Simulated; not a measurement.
# 4-layer 1T-ZnBr2 (AA) in a perpendicular field

Aim: how the 4-layer 1T-ZnBr2 (AA) screens a field along its normal, and what the field does to its bands. A positive field points along +c.

Calculated with an electronic-structure code; plane-wave DFT, PBE-D3(BJ), built-in PAW (set soft_1); PAW set soft_1.

Most raw output is cut from this account.

### Step 1. The structure

The cell holds 12 atoms: 8 Br and 4 Zn. Its edges and angles: a = 3.315 Å, b = 3.315 Å, c = 72.807 Å, α = 90.0°, β = 90.0°, γ = 120.0°. Regions: layer 1: 1T-ZnBr2, 3 atoms (2 Br and 1 Zn); layer 2: 1T-ZnBr2, 3 atoms (2 Br and 1 Zn); layer 3: 1T-ZnBr2, 3 atoms (2 Br and 1 Zn); layer 4: 1T-ZnBr2, 3 atoms (2 Br and 1 Zn). Vacuum lies along c.

### Step 2. Relaxing the slab

The starting cell is a guess, so the in-plane lattice and the atoms are relaxed first, with the slab cut off from its images along the normal.

Contents of input.yaml:

```yaml
crystal:
  lattice:
    - [3.314594, 0.0, 0.0]
    - [-1.657297, 2.8705226072, 0.0]
    - [0.0, 0.0, 72.8065310812]
  atoms:
    - { symbol: Br, position: [0.6666666667, 0.3333333333, 0.3564240682] }
    - { symbol: Zn, position: [0.0, 0.0, 0.3758360133] }
    - { symbol: Br, position: [0.3333333333, 0.6666666667, 0.3952479584] }
    - { symbol: Br, position: [0.6666666667, 0.3333333333, 0.4392000593] }
    - { symbol: Zn, position: [0.0, 0.0, 0.4586120045] }
    - { symbol: Br, position: [0.3333333333, 0.6666666667, 0.4780239495] }
    - { symbol: Br, position: [0.6666666667, 0.3333333333, 0.5219760505] }
    - { symbol: Zn, position: [0.0, 0.0, 0.5413879955] }
    - { symbol: Br, position: [0.3333333333, 0.6666666667, 0.5607999407] }
    - { symbol: Br, position: [0.6666666667, 0.3333333333, 0.6047520416] }
    - { symbol: Zn, position: [0.0, 0.0, 0.6241639867] }
    - { symbol: Br, position: [0.3333333333, 0.6666666667, 0.6435759318] }
  periodic: [true, true, false]
kpoints:
  mp_grid: { grid: [12, 12, 1] }
hamiltonian:
  xc: pbe
  dispersion: d3bj
  pseudopotentials: { kind: paw, paw: { folder: soft_1 } }
scf:
  occupations: { method: fermi_dirac, width: 0.05 }
  convergence: { dr2_threshold: 1.0e-09 }
relax:
  f_tol: 0.004
  max_steps: 90
  cell: {}
output:
  write_potential: true
  write_density: true
  volumetric_format: npy
```

Started as:

```console
> dft run input.yaml --threads 4 --pin off --max-ram 12288MiB --backend cpu --events-out ev --progress --plain --runs-dir out
```

Wall time 2.9 min (4 threads of Intel Xeon Platinum 8375C at 2.90GHz (Ice Lake), shared host); peak memory 2.3 GiB.

Step by step:

```tsv
step	energy less that of the first step (eV)	largest force component (eV/Å)	volume (Å³)
1	0.0000	2.7474	692.73
2	-4.0029	0.7531	761.76
3	-5.0456	0.4874	834.66
4	-5.2769	0.1329	871.70
5	-5.2991	0.0193	880.45
6	-5.3017	0.0065	879.47
7	-5.3030	0.0074	879.24
8	-5.3032	0.0016	878.35
9*	-5.3423	0.0016	878.35
10	-5.3432	0.0149	883.72
11	-5.3433	0.0007	883.74
12	-5.3433	0.0002	883.81
13*	-5.3439	0.0002	883.81
```

Relaxation steps marked * repeat the geometry before them on a plane-wave basis chosen anew for their cell, so energy and pressure can jump there.

Forces are held to the 12 operations that the run works with; a distortion that breaks them can't arise in this run.

```tsv
cell as run	before	after	change
a (Å)	3.315	3.744	+13.0 %
b (Å)	3.315	3.744	+13.0 %
```

The atoms that moved most (Å, along periodic axes as changes of fractional coordinates times the final cell, across vacuum about the mean position):

```tsv
atom	dx	dy	dz	length
Br12	0.000	0.000	0.375	0.375
Br1	0.000	0.000	-0.375	0.375
Zn2	0.000	0.000	-0.297	0.297
Zn11	0.000	0.000	0.297	0.297
Br3	0.000	0.000	-0.223	0.223
Br10	0.000	0.000	0.223	0.223
Br9	0.000	0.000	0.170	0.170
Br4	0.000	0.000	-0.170	0.170
```

Numbers from this step:

```yaml
gap_on_the_k_mesh: 3.270 eV
```

The lattice constant a goes from 3.315 to 3.744 Å.

### Step 3. Atoms held, field 0

A sawtooth potential applies the field, turning back in the middle of the vacuum. With the dipole correction the typed value is the field outside the slab. The induced dipole is small, so the SCF threshold is tight.

The cell differs from the one that the last finished run ended in (c 72.807 → 39.657 Å).

Contents of input.yaml:

```yaml
crystal:
  lattice:
    - [3.7439395846, 0.0, 0.0]
    - [-1.8719697923, 3.2423467905, 0.0]
    - [0.0, 0.0, 39.657218522]
  atoms:
    - { symbol: Br, position: [0.6666666667, 0.3333333333, 0.226944812] }
    - { symbol: Zn, position: [0.0, 0.0, 0.2645711244] }
    - { symbol: Br, position: [0.3333333333, 0.6666666667, 0.3020679235] }
    - { symbol: Br, position: [0.6666666667, 0.3333333333, 0.3840957347] }
    - { symbol: Zn, position: [0.0, 0.0, 0.4215797978] }
    - { symbol: Br, position: [0.3333333333, 0.6666666667, 0.4590616774] }
    - { symbol: Br, position: [0.6666666667, 0.3333333333, 0.5409383226] }
    - { symbol: Zn, position: [0.0, 0.0, 0.5784202022] }
    - { symbol: Br, position: [0.3333333333, 0.6666666667, 0.6159042653] }
    - { symbol: Br, position: [0.6666666667, 0.3333333333, 0.6979320765] }
    - { symbol: Zn, position: [0.0, 0.0, 0.7354288756] }
    - { symbol: Br, position: [0.3333333333, 0.6666666667, 0.773055188] }
kpoints:
  mp_grid: { grid: [18, 18, 1] }
  band_path:
    path: [[0, 0, 0], [0.5, 0, 0], [0.33333333, 0.33333333, 0], [0, 0, 0]]
    npoints: 16
hamiltonian:
  xc: pbe
  dispersion: d3bj
  pseudopotentials: { kind: paw, paw: { folder: soft_1 } }
scf:
  occupations: { method: fermi_dirac, width: 0.02585 }
  convergence: { dr2_threshold: 1.0e-10 }
efield:
  axis: 3
  dipole_correction: true
  ramp_position: 0.97
  ramp_width: 0.06
  amplitude: 0
output:
  dos: { projected: true, e_range: [-6, 5] }
  write_potential: true
  write_density: true
  volumetric_format: npy
  elf: true
```

Wall time 47 s (4 threads); peak memory 1.9 GiB.

Numbers from this step:

| Property | Result |
| --- | --- |
| gap on the k-mesh | 3.265 eV |
| dipole along the normal | 1.09e-7 e·Å |
| gap along the path | 3.264 eV |
| smallest direct gap along the path | 3.296 eV |
| ionisation energy, upper face | 6.959 eV |
| electron affinity, upper face | 3.695 eV |
| gap, the smaller of path and mesh | 3.264 eV |

Running mean over a fixed 2.8 Å (it still follows the layers) of the planar mean; the ramp of the sawtooth is left out. The electron's electrostatic potential energy less the Fermi level by z:

z (Å), electron's electrostatic potential energy less the Fermi level (eV) and a bar from the least value:
```
        4       5.28 ##############################
        5       5.28 ##############################
        6       5.25 ##############################
        7       4.50 ############################
        8       0.30 #################
        9      -3.48 #######
       10      -6.21 
       11      -6.23 
       12      -3.45 #######
       13      -0.03 ################
       14       0.57 ##################
       15      -2.52 ##########
       16      -6.17 
       17      -6.19 
       18      -4.50 #####
       19      -0.70 ##############
       20       0.96 ###################
       21      -1.70 ############
       22      -5.77 #
       23      -6.15 
       24      -5.38 ##
       25      -1.32 #############
       26       1.09 ###################
       27      -1.02 ##############
       28      -4.99 ###
       29      -6.13 
       30      -5.97 #
       31      -1.99 ###########
       32       1.87 #####################
       33       5.02 #############################
       34       5.27 ##############################
       35       5.28 ##############################
       36       5.28 ##############################
```

The density of states has structure finer than the step of the table below, so its rows give means over 0.25 eV, whole bins alone (the curve runs from -6 to 3.57 eV). Peaks (eV: height): -5.810: 32.6, -5.500: 19.8, -3.740: 19.5, -3.130: 17.9, -2.310: 29.4, -2.110: 30.0, -2.000: 52.1.

Table of density of states by energy, zero at the Fermi level of the run, which the smearing sets inside the gap; means over each step:

```tsv
energy (eV)	density of states (states/eV a cell)
-5.75	17.4
-5.50	10.8
-5.25	3.74
-5.00	5.00
-4.75	7.37
-4.50	7.06
-4.25	5.61
-4.00	7.31
-3.75	11.4
-3.50	12.9
-3.25	14.8
-3.00	9.08
-2.75	9.55
-2.50	12.8
-2.25	21.4
-2.00	27.5
-1.75	9.74
-1.50	0
-1.25	0
-1.00	0
-0.75	0
-0.50	0
-0.25	0
0.00	0
0.25	0
0.50	0
0.75	0
1.00	0
1.25	0
1.50	0.00474
1.75	1.30
2.00	4.30
2.25	7.03
2.50	10.3
2.75	9.39
3.00	0.125
3.25	0
```

Projected DOS per atom over height of the atomic layer and energy from the Fermi level. Layers: Br Zn Br Br Zn Br Br Zn Br Br Zn Br from below.

Ten even steps from '_' (0.00 states/eV) to '@' (2.58 states/eV), each cell a mean:
```
________________________
__..____..____..____..__
..++....++....++....++..
__::____::____::____::__
________________________
________________________
________________________
________________________
________________________
________________________
________________________
________________________
##__##%%__%%%%__%%##__##
@@__@@%%__%%%%__%%@@__@@
==__--==__====__==--__==
++__++++__++++__++++__++
++__++++__++++__++++__++
--__----__----__----__--
::__--::__::::__::--__::
::__::::__::::__::::__::
::..::::..::::..::::..::
--==----==----==----==--
```
Columns: height of the atomic layer (Å) from 9 to 30.7 (not evenly spaced); rows upwards: energy from the Fermi level (eV) from -5.96 to 3.58.

Electronic bands along the path, in eV, zero at the Fermi level of the run, which the smearing sets inside the gap:

```tsv
point	band 49	band 50	band 51	band 52	band 53	band 54	band 55	band 56
Γ	-1.72	-1.72	-1.71	-1.71	1.59	1.86	2.22	2.55
halfway	-1.87	-1.81	-1.76	-1.72	2.44	2.56	2.70	2.81
M	-2.03	-1.97	-1.90	-1.85	1.71	1.74	1.81	1.90
halfway	-2.21	-2.17	-2.06	-2.02	2.23	2.27	2.31	2.34
K	-2.23	-2.23	-2.08	-2.08	2.29	2.46	2.66	2.83
halfway	-2.18	-2.01	-1.90	-1.85	2.74	2.77	2.80	2.82
Γ	-1.72	-1.72	-1.71	-1.71	1.59	1.86	2.22	2.55
```

Electrostatic potential energy in the ca plane at fractional y = 0.000, with atoms of Zn within 0.2 Å of it. With pseudopotentials it is smooth inside the atoms' cores, unlike the true potential.

Values in eV, 6 rows by 16 columns, each cell a mean:
```
  7   7   7   7   7   7   6   3 -33 -26   4   6   6   4 -25 -33
  7   7   7   7   7   7   6   3  -3  -2   3   6   6   3  -2  -3
  7   7   7   7   7   7   4   0   3   3   0   5   5   0   3   3
  7   7   7   7   7   7   5   1   3   2   1   5   5   1   2   3
  7   7   7   7   7   7   6   3 -11  -8   4   6   6   4  -8 -12
  7   7   7   7   7   7   6   2 -38 -31   4   6   6   4 -30 -38
```
Columns run along c (16.0 Å, from fractional 0.04 to 0.45 of the cell; values clipped at the 3rd and 97th percentile), rows up along a (3.7 Å). Atoms in or near the plane, at fractional coordinates: Zn at (0.26, 0.00), Zn at (0.42, 0.00).

Valence density in the ca plane at fractional y = 0.000, with atoms of Zn within 0.2 Å of it. It is the smooth field of the valence electrons, not physical close to the nuclei.

Ten steps, logarithmic in the rise over the least value, from '0' (0 e/Å³) to '9' (35 e/Å³), each cell a mean:
```
00000000000000000000002686200000000000026862
00000000000000000000001232100000000000012321
00000000000000000000001111100000000000011111
00000000000000000001111000111100000011110000
00000000000000000001111000111100000011110001
00000000000000000001111000111100000011110001
00000000000000000000110000011000000001100000
00000000000000000000001121100000000000011211
00000000000000000000002464200000000000024642
00000000000000000000003797310000000000037972
```
Columns run along c (16.0 Å, from fractional 0.04 to 0.45 of the cell), rows up along a (3.7 Å). Atoms in or near the plane, at fractional coordinates: Zn at (0.26, 0.00), Zn at (0.42, 0.00).

ELF in the ca plane at fractional y = 0.000, with atoms of Zn within 0.2 Å of it. It is the smooth field of the valence electrons, not physical close to the nuclei.

Ten even steps from '0' (0.00) to '9' (0.79), each cell a mean:
```
00000000000000000000111000111000000001110001
00000000000000000012221111122210000122211111
00000000000000001356653111256642002466521112
00000000000000013689985212589974003799852125
00000000000000024799997212799985004899962127
00000000000000024789996212699984004899962126
00000000000000012468874212478863003688742124
00000000000000000134432111234421001244321111
00000000000000000001111000111100000011110001
00000000000000000000111000111000000001110001
```
Columns run along c (16.0 Å, from fractional 0.04 to 0.45 of the cell), rows up along a (3.7 Å). Atoms in or near the plane, at fractional coordinates: Zn at (0.26, 0.00), Zn at (0.42, 0.00).

The gap is 3.26 eV, with the valence edge 6.96 eV and the conduction edge 3.70 eV under the upper vacuum level.

### Step 4. Single point, field 0.1 V/Å

Changes to input.yaml since step 3:

```diff
@@ -35,5 +35,4 @@
   ramp_width: 0.06
-  amplitude: 0
+  amplitude: 0.1
 output:
-  dos: { projected: true, e_range: [-6, 5] }
   write_potential: true
@@ -41,2 +40 @@
   volumetric_format: npy
-  elf: true
```

It took 46 s on 4 threads; peak memory 1.7 GiB; 3 min of CPU time.

The dipole is 0.123 e·Å, and the gap 2.960 eV.

### Step 5. Atoms held, field -0.1 V/Å

Changes to input.yaml since step 4:

```diff
@@ -35,3 +35,3 @@
   ramp_width: 0.06
-  amplitude: 0.1
+  amplitude: -0.1
 output:
```

Elapsed: 46 s, on 4 threads; peak memory 1.7 GiB; 3 min of CPU time.

The dipole is -0.123 e·Å, and the gap 2.960 eV.

### Step 6. Atoms held, field 0.2 V/Å

Changes to input.yaml since step 5:

```diff
@@ -35,3 +35,3 @@
   ramp_width: 0.06
-  amplitude: -0.1
+  amplitude: 0.2
 output:
```

It took 54 s on 4 threads; peak memory 1.7 GiB; 3.6 min of CPU time.

The dipole is 0.246 e·Å, and the gap 2.487 eV.

### Step 7. Atoms held, field 0.3 V/Å

Changes to input.yaml since step 6:

```diff
@@ -35,3 +35,3 @@
   ramp_width: 0.06
-  amplitude: 0.2
+  amplitude: 0.3
 output:
```

Wall time 50 s (4 threads); peak memory 1.7 GiB; 3.3 min of CPU time.

The dipole is 0.369 e·Å, and the gap 1.990 eV.

### Step 8. Response, atoms held

This step: plane-wave DFT, PBE-D3(BJ), built-in PAW (set soft_1); response to a field along the normal, atoms held; PAW set soft_1.

The dipoles give the slope, and the difference of two potentials shows where the field is screened.

This step gave:

* equivalent conductor thickness p/(ε₀AE): 18.32 Å
* distance between the outer atoms: 21.66 Å

Dipole of the cell against applied field:

```tsv
applied field (V/Å)	dipole of the cell (e·Å)
-0.100	-0.123
0.000	0
0.100	0.123
0.200	0.246
0.300	0.369
```

Local field over the applied field, running mean. From the potentials at -0.1 and 0.1 V/Å; running mean over 2.8 Å. Local field over applied field against z:

```tsv
z (Å)	local field over applied field
5	0.997
6	0.969
7	0.812
8	0.509
9	0.247
10	0.151
11	0.152
12	0.239
13	0.393
14	0.412
15	0.271
16	0.161
17	0.143
18	0.209
19	0.363
20	0.421
21	0.307
22	0.176
23	0.140
24	0.186
25	0.328
26	0.425
27	0.345
28	0.197
29	0.142
30	0.169
31	0.318
32	0.619
33	0.889
34	0.985
35	0.999
```

The induced electron density oscillates, so the rows of the table below give means over windows of 2.94 Å about each position, cut where the curve ends. Its maxima inside the range that stand out by 2 % of the span (Å: e/Å³ per V/Å): 8.1: 0.00362, 11.0: 0.00150, 14.4: 0.00307, 17.3: 0.00145, 20.6: 0.00308, 23.5: 0.00148, 26.7: 0.00305, 29.7: 0.00151. Its minima: 10.0: -0.00151, 12.9: -0.00305, 16.2: -0.00148, 19.1: -0.00308, 22.3: -0.00145, 25.3: -0.00307, 28.6: -0.00150, 31.6: -0.00362.

Electrons, planar mean, per unit field. Table of induced electron density by z; means over each step:

z (Å), induced electron density (e/Å³ per V/Å) and a bar from the least value:
```
     5.58    0.00017 ##################
     8.52    0.00139 ##############################
    11.46   -0.00053 ###########
    14.40    0.00068 #######################
    17.34   -0.00034 #############
    20.28    0.00037 ####################
    23.22   -0.00016 ###############
    26.16    0.00008 #################
    29.10    0.00003 #################
    32.04   -0.00168 
    34.98   -0.00004 ################
```

The smaller of the gaps on the path and on the k-mesh, counted as 0 under 0.03 eV; in a wide-gap layer a fall can come from a state in the tilted vacuum. Table of gap by applied field:

```tsv
applied field (V/Å)	gap (eV)
-0.100	2.96
0.000	3.26
0.100	2.96
0.200	2.49
0.300	1.99
```

By hand: between -0.1 and 0.1 V/Å the dipole changes by 0.2459 e·Å, a slope of 1.229 e·Å²/V. A perfect conductor of thickness t has p = ε₀AEt, so t = 180.95 × 1.229 / 12.139 = 18.32 Å (e/ε₀ = 180.95 V·Å, A in Å²).

The induced dipole is that of a conductor 18.32 Å thick.

### Step 9. Outcome

```
gap without field                          : 3.26 eV
ionisation energy, upper face              : 6.96 eV
electron affinity, upper face              : 3.70 eV
equivalent conductor thickness, atoms held : 18.3 Å
```

What this shows: The induced dipole equals that of a perfect conductor 18.32 Å thick, while the outer atoms lie 21.66 Å apart; an out-of-plane ε follows only once a thickness t is chosen, by 1 − 1/ε = 18.32 Å / t. The gap goes from 3.26 eV to 1.99 eV at 0.3 V/Å. In a field the lowest empty level of a wide-gap layer can be a state in the vacuum, whose place depends on the cell. With the field reversed the gap is 2.96 eV at -0.1 V/Å. Semilocal functionals give gaps that are too small, and excitons are not included. Spin-orbit coupling is left out.

[Logs are printed without paths, hosts, clocks, repeated set-up lines and the standing remarks that a program may print on its own settings, such as how far it seeks lower states.]

[Hosts, paths, dates, database ids (printed as entryN), source tags and the programs' standing remarks are cut or masked in the printed files.]

[Maps of the electrostatic potential energy from the program leave out the sawtooth potential of an applied field or a dipole correction, so their vacuum need not be flat; planar profiles and work functions include it.]
